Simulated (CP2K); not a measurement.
# Near-edge X-ray absorption of trifluoroacetic acid by TDDFT

Where do the core excitations of trifluoroacetic acid lie (C K edge), and which settings decide that?

Calculated with CP2K 2026.2; linear-response TDDFT with core-valence separation, all-electron GAPW.

Most raw output is cut from this account.

## 1. The structure

Bond lengths: O1–C2 1.359 Å, C2–O3 1.225 Å, C2–C4 1.532 Å, C4–F5 1.363 Å, C4–F6 1.362 Å, C4–F7 1.363 Å, O1–H8 0.981 Å. Angles: O1–C2–O3 118.6°, O1–C2–C4 114.1°, O3–C2–C4 127.3°, C2–O1–H8 104.5°, C2–C4–F5 112.3°, C2–C4–F6 112.9°, C2–C4–F7 112.3°, F5–C4–F6 106.3°, F5–C4–F7 106.3°, F6–C4–F7 106.3°.

## 2. Relaxing the start structure

The start structure is a rough guess, built from the bonding pattern.

run.inp

```
&GLOBAL
  PROJECT mol
  RUN_TYPE GEO_OPT
  PRINT_LEVEL LOW
  PREFERRED_DIAG_LIBRARY SCALAPACK
&END GLOBAL
&MOTION
  &GEO_OPT
    OPTIMIZER BFGS
    MAX_ITER 60
    MAX_FORCE 6.0E-4
    MAX_DR 6.0E-3
    RMS_DR 3.0E-3
  &END GEO_OPT
&END MOTION
&FORCE_EVAL
  &DFT
    BASIS_SET_FILE_NAME BASIS_MOLOPT_UZH
    POTENTIAL_FILE_NAME POTENTIAL_UZH
    CHARGE 0
    &MGRID
      CUTOFF 320
      REL_CUTOFF 40
    &END MGRID
    &SCF
      EPS_SCF 1.0E-6
      MAX_SCF 60
    &END SCF
    &XC
      &XC_FUNCTIONAL PBE
      &END XC_FUNCTIONAL
    &END XC
  &END DFT
  &SUBSYS
    &CELL
      ABC 11 11 11
      PERIODIC XYZ
    &END CELL
    &TOPOLOGY
      &CENTER_COORDINATES
      &END CENTER_COORDINATES
    &END TOPOLOGY
    &COORD
      O     1.297800   -0.829200    0.359700
      C     0.578500    0.253400   -0.037200
      O     1.177100    1.284000   -0.319900
      C    -0.934900    0.018000   -0.075200
      F    -1.434700   -0.333100    1.143800
      F    -1.633700    1.118300   -0.471300
      F    -1.281200   -0.983300   -0.933400
      H     2.231100   -0.528100    0.333400
    &END COORD
    &KIND O
      BASIS_SET TZV2P-MOLOPT-PBE-GTH-q6
      POTENTIAL GTH-PBE-q6
    &END KIND
    &KIND C
      BASIS_SET TZV2P-MOLOPT-PBE-GTH-q4
      POTENTIAL GTH-PBE-q4
    &END KIND
    &KIND F
      BASIS_SET TZV2P-MOLOPT-PBE-GTH-q7
      POTENTIAL GTH-PBE-q7
    &END KIND
    &KIND H
      BASIS_SET TZV2P-MOLOPT-PBE-GTH-q1
      POTENTIAL GTH-PBE-q1
    &END KIND
  &END SUBSYS
&END FORCE_EVAL
```

Started as:

```console
$ OMP_NUM_THREADS=4 cp2k.psmp -i run.inp -o run.out
```

The job ended after 4.1 min (4 threads of Arm Neoverse V1, shared host; peak memory 0.81 GiB).

The optimisation converged. Bond lengths (Å): O1–C2 1.355, C2–O3 1.211, C2–C4 1.555, C4–F5 1.364, C4–F6 1.347, C4–F7 1.362, O–H 0.981.

## 3. C K edge, PBEh(45%), aug-cc-pVDZ

One atom of each bonding pattern is excited: C2 (bonded to C and 2 O) and C4 (bonded to C and 3 F).

run.inp

```
&GLOBAL
  PROJECT mol
  RUN_TYPE ENERGY
  PRINT_LEVEL LOW
  PREFERRED_DIAG_LIBRARY SCALAPACK
&END GLOBAL
&FORCE_EVAL
  &DFT
    BASIS_SET_FILE_NAME EMSL_BASIS_SETS
    POTENTIAL_FILE_NAME POTENTIAL
    AUTO_BASIS RI_XAS MEDIUM
    CHARGE 0
    &MGRID
      CUTOFF 300
      REL_CUTOFF 50
      NGRIDS 5
    &END MGRID
    &QS
      METHOD GAPW
    &END QS
    &POISSON
      PERIODIC NONE
      PSOLVER WAVELET
    &END POISSON
    &SCF
      SCF_GUESS ATOMIC
      EPS_SCF 1.0E-07
      MAX_SCF 60
    &END SCF
    &XC
      &XC_FUNCTIONAL
        &HYB_GGA_XC_PBEH
          _BETA 0.45
        &END HYB_GGA_XC_PBEH
      &END XC_FUNCTIONAL
      &HF
        FRACTION 0.45
        &MEMORY
          MAX_MEMORY 6000
        &END MEMORY
      &END HF
    &END XC
    &XAS_TDP
      &DONOR_STATES
        DEFINE_EXCITED BY_INDEX
        ATOM_LIST 2 4
        STATE_TYPES 1s 1s
        N_SEARCH 7
        LOCALIZE
      &END DONOR_STATES
      TAMM_DANCOFF T
      N_EXCITED 30
      GRID C 150 200
      &KERNEL
        RI_REGION 3
        &XC_FUNCTIONAL
          &HYB_GGA_XC_PBEH
            _BETA 0.45
          &END HYB_GGA_XC_PBEH
        &END XC_FUNCTIONAL
        &EXACT_EXCHANGE
          FRACTION 0.45
        &END EXACT_EXCHANGE
      &END KERNEL
    &END XAS_TDP
    &LOCALIZE
    &END LOCALIZE
  &END DFT
  &SUBSYS
    &CELL
      ABC 12 12 12
      PERIODIC NONE
    &END CELL
    &TOPOLOGY
      &CENTER_COORDINATES
      &END CENTER_COORDINATES
    &END TOPOLOGY
    &COORD
      O     1.224069   -0.836873    0.376053
      C     0.600756    0.288992   -0.048595
      O     1.120680    1.340866   -0.350105
      C    -0.931427    0.027555   -0.084881
      F    -1.377486   -0.327131    1.154006
      F    -1.591254    1.132025   -0.482407
      F    -1.231235   -0.982890   -0.947636
      H     2.185897   -0.642543    0.383564
    &END COORD
    &KIND O
      BASIS_SET aug-cc-pVDZ
      POTENTIAL ALL
    &END KIND
    &KIND C
      BASIS_SET aug-cc-pVDZ
      POTENTIAL ALL
    &END KIND
    &KIND F
      BASIS_SET aug-cc-pVDZ
      POTENTIAL ALL
    &END KIND
    &KIND H
      BASIS_SET aug-cc-pVDZ
      POTENTIAL ALL
    &END KIND
  &END SUBSYS
&END FORCE_EVAL
```

Wall time 52 s (4 threads); peak memory 1.8 GiB.

170 basis functions. The leading line of an atom is its first one with 35 % of the strongest within 2.5 eV of its lowest line over the strength cut. The first lines with a strength over 0.0015, states within 0.01 eV together:

```csv
atom,energy (eV),states,"strength, one atom"
C2 (bonded to C and 2 O),283.47,1,0.0730
,288.78,1,0.0033
,290.11,1,0.0040
,290.59,1,0.0211
,290.77,1,0.0040
,290.88,1,0.0106
,291.53,1,0.0043
C4 (bonded to C and 3 F),288.80,1,0.0365
,290.45,1,0.0851
,291.60,1,0.0505
,292.56,1,0.0636
,292.64,1,0.0083
,293.45,1,0.0280
,293.82,1,0.0025
```

On this uncorrected scale the thresholds (GW2X ionisation energy less its shift, from the run below) lie at C2 291.4 and C4 294.0 eV; lines above them are discretised continuum.

Broadened with Gaussians of full width 0.5 eV, alike atoms added (oscillator strength per eV; rows of zeros left out):

```csv
E (eV),sum,C2,C4
283.00,0.012,0.012,0.000
283.25,0.079,0.079,0.000
283.50,0.135,0.135,0.000
283.75,0.059,0.059,0.000
284.00,0.007,0.007,0.000
288.25,0.003,0.000,0.002
288.50,0.028,0.003,0.025
288.75,0.072,0.006,0.066
289.00,0.048,0.004,0.044
289.25,0.008,0.001,0.007
289.75,0.003,0.002,0.001
290.00,0.025,0.007,0.018
290.25,0.121,0.018,0.103
290.50,0.199,0.045,0.154
290.75,0.113,0.054,0.059
291.00,0.035,0.028,0.008
291.25,0.035,0.010,0.026
291.50,0.107,0.022,0.085
291.75,0.128,0.055,0.073
292.00,0.073,0.054,0.020
292.25,0.068,0.023,0.045
292.50,0.154,0.027,0.127
292.75,0.147,0.054,0.094
293.00,0.068,0.044,0.023
293.25,0.051,0.017,0.034
293.50,0.060,0.006,0.054
293.75,0.037,0.005,0.032
294.00,0.030,0.014,0.016
294.25,0.020,0.013,0.007
294.50,0.011,0.004,0.008
294.75,0.009,0.003,0.006
295.00,0.008,0.003,0.005
295.25,0.014,0.005,0.009
295.50,0.017,0.010,0.007
295.75,0.017,0.015,0.002
296.00,0.021,0.019,0.001
296.25,0.020,0.018,0.001
296.50,0.008,0.007,0.001
296.75,0.004,0.003,0.001
297.00,0.005,0.004,0.001
297.25,0.011,0.010,0.001
```

## 4. GW2X correction, C K edge

Changed: GW2X switched on. The orbitals of the earlier run with this functional and basis are copied in, so most of the SCF is skipped.

run.inp, as its differences from that of step 3:

```diff
@@ -25,3 +25,3 @@
     &SCF
-      SCF_GUESS ATOMIC
+      SCF_GUESS RESTART
       EPS_SCF 1.0E-07
@@ -64,2 +64,4 @@
       &END KERNEL
+      &GW2X
+      &END GW2X
     &END XAS_TDP
```

Elapsed: 20 s, on 4 threads; peak memory 1.9 GiB; 48 s of CPU time.

The closing ENERGY line (-524.418 Ha) differs from the SCF total energy (-526.354 Ha); it is printed after the GW2X step and isn't used here.

Against PBEh(45%) in aug-cc-pVDZ, the leading lines move by +6.92 eV (C2, to 290.39) and +6.96 eV (C4, to 295.76).

```csv
atom,GW2X shift (eV),core ionisation energy (eV),leading line (eV),term value (eV)
C2,6.91,298.27,290.39,7.88
C4,6.96,300.99,295.76,5.23
```

## 5. Another functional, C K edge

Changed: functional from PBEh(45%) to PBEh(60%).

run.inp, as its differences from that of step 3:

```diff
@@ -32,3 +32,3 @@
         &HYB_GGA_XC_PBEH
-          _BETA 0.45
+          _BETA 0.60
         &END HYB_GGA_XC_PBEH
@@ -36,3 +36,3 @@
       &HF
-        FRACTION 0.45
+        FRACTION 0.6
         &MEMORY
@@ -57,3 +57,3 @@
           &HYB_GGA_XC_PBEH
-            _BETA 0.45
+            _BETA 0.60
           &END HYB_GGA_XC_PBEH
@@ -61,3 +61,3 @@
         &EXACT_EXCHANGE
-          FRACTION 0.45
+          FRACTION 0.6
         &END EXACT_EXCHANGE
```

Elapsed: 50 s, on 4 threads; peak memory 1.8 GiB; 2 min of CPU time.

Against PBEh(45%) in aug-cc-pVDZ, the leading lines move by +3.60 eV (C2, to 287.07) and +4.26 eV (C4, to 293.06); the strength of C2's goes from 0.0730 to 0.0817. The next line of C2 over the strength cut lies 6.71 eV higher, against 5.31.

## 6. Another basis, C K edge

Changed: basis from aug-cc-pVDZ to pc-2.

run.inp, as its differences from that of step 3:

```diff
@@ -88,3 +88,3 @@
     &KIND O
-      BASIS_SET aug-cc-pVDZ
+      BASIS_SET pc-2
       POTENTIAL ALL
@@ -92,3 +92,3 @@
     &KIND C
-      BASIS_SET aug-cc-pVDZ
+      BASIS_SET pc-2
       POTENTIAL ALL
@@ -96,3 +96,3 @@
     &KIND F
-      BASIS_SET aug-cc-pVDZ
+      BASIS_SET pc-2
       POTENTIAL ALL
@@ -100,3 +100,3 @@
     &KIND H
-      BASIS_SET aug-cc-pVDZ
+      BASIS_SET pc-2
       POTENTIAL ALL
```

The job ended after 69 s (4 threads; peak memory 2.5 GiB; 2.8 min of CPU time).

Against PBEh(45%) in aug-cc-pVDZ, the leading lines move by -0.25 eV (C2, to 283.22) and -0.23 eV (C4, to 288.57); the strength of C2's goes from 0.0730 to 0.0768. The next line of C2 over the strength cut lies 5.57 eV higher, against 5.31.

```csv
atom,energy (eV),states,"strength, one atom"
C2 (bonded to C and 2 O),283.22,1,0.0768
,288.79,1,0.0051
,290.37,1,0.0128
,290.98,1,0.0192
C4 (bonded to C and 3 F),288.57,1,0.0370
,290.27,1,0.0892
,291.66,1,0.0700
,292.41,1,0.0717
```

## 7. The C K edge level by level

```csv
level,exact exchange (%),C2 (eV),C4 (eV)
PBEh(45%),45,283.47,288.80
PBEh(60%),60,287.07,293.06
PBEh(45%) + GW2X,45,290.39,295.76
```

Leading lines.

## 8. Results

```json
{
 "C 1s ionisation energy, PBEh(45%) + GW2X": "C2 298.27 and C4 300.99 eV",
 "C K edge, leading lines, PBEh(45%) + GW2X": "C2 290.39 eV and C4 295.76 eV"
}
```

**Reading.** At the C K edge the leading line of C2 moves from 283.5 eV (PBEh(45%)) to 287.1 eV (PBEh(60%)); with GW2X it lies at 290.4 eV (PBEh(45%)). At PBEh(45%) + GW2X the leading lines run from C2 (bonded to C and 2 O) to C4 (bonded to C and 3 F) over 5.37 eV. Lines are vertical, at one geometry, with no vibrational structure. GW2X ionisation energies and lines can be off by 1 to 2 eV either way, and a good line position may hide errors that cancel. These values hold no scalar relativity, about 0.1 eV for C 1s. Rydberg lines, and the discretised continuum above threshold, depend on the basis and the box.

[Logs are printed without paths, hosts, clocks, repeated set-up lines and the standing remarks that a program may print on its own settings, such as how far it seeks lower states.]

[Hosts, paths, dates, database ids (printed as entryN), source tags and the programs' standing remarks are cut or masked in the printed files.]
